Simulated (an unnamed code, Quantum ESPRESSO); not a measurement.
Complex bands of TiO2, fluorite type, lattice constant set to 4.733 Å. Symmetry: Fm-3m, No. 225, cubic system. Conventional cell: a = 4.733 Å, b = 4.733 Å, c = 4.733 Å, α = 90.00°, β = 90.00°, γ = 90.00°. Ti has 8 O at 2.05 Å nearest. Nearest to O lie 4 Ti at 2.05 Å. Farther neighbours and most contacts between anions are not listed. The calculation used plane-wave DFT, LDA, GBRV ultrasoft pseudopotentials (and 2 further levels or steps) in Quantum ESPRESSO 7.5 and the unnamed code, with cutoff 40 Ry, fixed occupations, nbnd 28, SCF threshold 1.00e-9 Ry, gbrv-lda-1.5 potentials, 8×8×6 k-mesh in one of its runs. The gap on the SCF mesh is 1.06 eV. The smallest κ at mid-gap among the four k points, at the zone centre is 0.153 Å⁻¹, the peak of the smallest κ in the stop band at the zone centre is 0.154 Å⁻¹ and the peak of the smallest κ in the stop band at (1/2, 0) is 0.403 Å⁻¹. The peak of the smallest κ in the stop band at (1/2, 1/2) is 0.483 Å⁻¹ and the peak of the smallest κ in the stop band at (1/4, 0) is 0.234 Å⁻¹. The energy of the peak at the zone centre, over the highest filled level is 0.46 eV. The peak at the zone centre by the unnamed code is 0.154 Å⁻¹. With a gap of 1.06 eV on the mesh, the smallest κ at mid-gap among the four k points, at the zone centre is 0.153 Å⁻¹ (LDA, GBRV ultrasoft). For a barrier with the Fermi level at mid-gap the slowest state found, at the zone centre, loses a factor of ten in probability every 7.5 Å or so. The structure was built from a prototype and need not be the compound's stable phase. The gap holds only 4 points of the energy grid, so peaks are resolved roughly. A semilocal gap is too small, often by a third to a half and by more in narrow-gap crystals, so real barriers decay faster.

Wall times in the study that this comes from, which may hold more runs than are used here (LDA, TiO2, 6 atoms), on shared hosts:

| program | run | k-mesh | cutoff | hardware | runs | wall time |
| --- | --- | --- | --- | --- | --- | --- |
| unnamed code | SCF and transmission | 8×8×6 | 420 eV | 2 threads of Arm Neoverse N1 | 1 | 38 s |

Each time is that of one step. Some steps read the files of earlier runs, which need not all be listed here.

[Hosts, paths, dates, database ids (printed as entryN), source tags and the programs' standing remarks are cut or masked in the printed files.]

[Maps of the electrostatic potential energy from the unnamed code leave out the sawtooth potential of an applied field or a dipole correction, so their vacuum need not be flat; planar profiles and work functions include it.]
